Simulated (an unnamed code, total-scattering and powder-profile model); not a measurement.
# What does this PDF say?

The sample is crystalline CoAg2PbS4. G(r) = 4πr[ρ(r) − ρ₀] is calculated in real space: each pair gives a Gaussian of variance (Ui + Uj)(1 − δ₂/r² + Qbroad²r²) and weight bi bj/⟨b⟩², damped by exp(−(Qdamp r)²/2) and cut at Qmax. Settings: X-ray weights (bi = Z), Uiso Pb 0.0094, Ag 0.0099, Co 0.0124, S 0.0142 Å², Qmax 30 Å⁻¹, Qdamp 0.06 Å⁻¹, Qbroad 0.017 Å⁻¹, δ₂ 2.5 Å², r up to 12.0 Å.

```text
 0.90  -0.48   1.00  -0.53   1.10  -0.58   1.20  -0.64
 1.30  -0.69   1.40  -0.74   1.50  -0.80   1.60  -0.85
 1.70  -0.90   1.80  -0.95   1.90  -0.98   2.00  -0.89
 2.10  -0.63   2.20  -0.51   2.30  -0.57   2.40  -0.18
 2.50   0.55   2.60   0.76   2.70   0.47   2.80  -0.08
 2.90  -0.83   3.00  -1.38   3.10  -1.59   3.20  -1.64
 3.30  -1.65   3.40  -1.64   3.50  -1.63   3.60  -1.63
 3.70  -1.43   3.80  -0.17   3.90   3.15   4.00   6.81
 4.10   6.90   4.20   3.49   4.30   0.47   4.40  -0.22
 4.50   0.55   4.60   1.13   4.70   0.66   4.80  -0.38
 4.90  -1.12   5.00  -1.41   5.10  -1.59   5.20  -1.91
 5.30  -2.17   5.40  -2.07   5.50  -1.62   5.60  -0.99
 5.70  -0.12   5.80   0.64   5.90   0.47   6.00  -0.50
 6.10  -1.28   6.20  -1.39   6.30  -1.10   6.40  -1.11
 6.50  -1.62   6.60  -2.00   6.70  -1.31   6.80   1.05
 6.90   4.49   7.00   6.89   7.10   6.35   7.20   3.37
 7.30   0.43   7.40  -1.21   7.50  -1.97   7.60  -2.18
 7.70  -1.97   7.80  -1.56   7.90  -0.95   8.00   0.01
 8.10   1.01   8.20   1.46   8.30   0.98   8.40  -0.12
 8.50  -1.00   8.60  -1.07   8.70  -0.45   8.80   0.14
 8.90   0.15   9.00   0.28   9.10   1.12   9.20   1.45
 9.30   0.27   9.40  -1.40   9.50  -2.52   9.60  -2.98
 9.70  -2.75   9.80  -1.83   9.90  -0.84  10.00  -0.67
10.10  -1.34  10.20  -2.09  10.30  -2.15  10.40  -0.95
10.50   1.75  10.60   5.22  10.70   7.99  10.80   8.31
10.90   5.53  11.00   1.62  11.10  -1.01  11.20  -2.08
11.30  -2.44  11.40  -2.62  11.50  -2.63  11.60  -2.44
11.70  -2.19  11.80  -1.91
```
(pairs of r in Å and G in Å⁻²)

Q: Which pairs make the first peaks, at what distances and how many?

| maximum (Å) | G (Å⁻²) | heaviest pairs near it |
| --- | --- | --- |
| 2.58 | 0.8 | Ag–S 2.532 Å, 4 per Ag on average |
| 4.05 | 7.5 | Pb–Ag 4.027 Å, 8 per Pb on average; Ag–Co 4.027 Å, 4 per Ag on average; Pb–Co 4.116 Å, 4 per Pb on average |

Weights bi bj/⟨b⟩² an atom pair: Pb–Pb 6.04, Pb–Ag 3.46, Pb–Co 1.99, Pb–S 1.18, Ag–Ag 1.98, Ag–Co 1.14, Ag–S 0.68, Co–Co 0.65, Co–S 0.39, S–S 0.23.

Further pairs under 3.3 Å, not among the heaviest above: Co–S 2.182 Å, 4 per Co; Pb–S 2.752 Å, 4 per Pb.

Below the shortest distance G follows −4πρ₀r with ρ₀ = 0.0424 Å⁻³, a slope of -0.533 Å⁻³. The cut at Qmax adds ripples of period 2π/Qmax = 0.21 Å.

The structure:

Space group I-42m (no. 121), a = 5.8205 Å, c = 11.1310 Å.

| site | atom | x | y | z |
| --- | --- | --- | --- | --- |
| 2b | Pb | 1/2 | 1/2 | 0 |
| 4d | Ag | 1/2 | 0 | 1/4 |
| 2a | Co | 0 | 0 | 0 |
| 8i | S | 0.2915 | 0.7085 | 0.3789 |

The structure is made up (other elements in a known structure type) and was relaxed with DFT (PBE) in that symmetry; it need not be stable.

Run time: 1.9 min on 4 threads of Intel Xeon Platinum 8581C at 2.30GHz (Emerald Rapids), shared host (unnamed code, cell relaxation, PBE, spin-polarised, CoAg2PbS4, 8 atoms, k-mesh 7×7×7, cutoff 420 eV).

[Logs are printed without paths, hosts, clocks, repeated set-up lines and the standing remarks that a program may print on its own settings, such as how far it seeks lower states.]

[A formula made up here can match a known compound.]
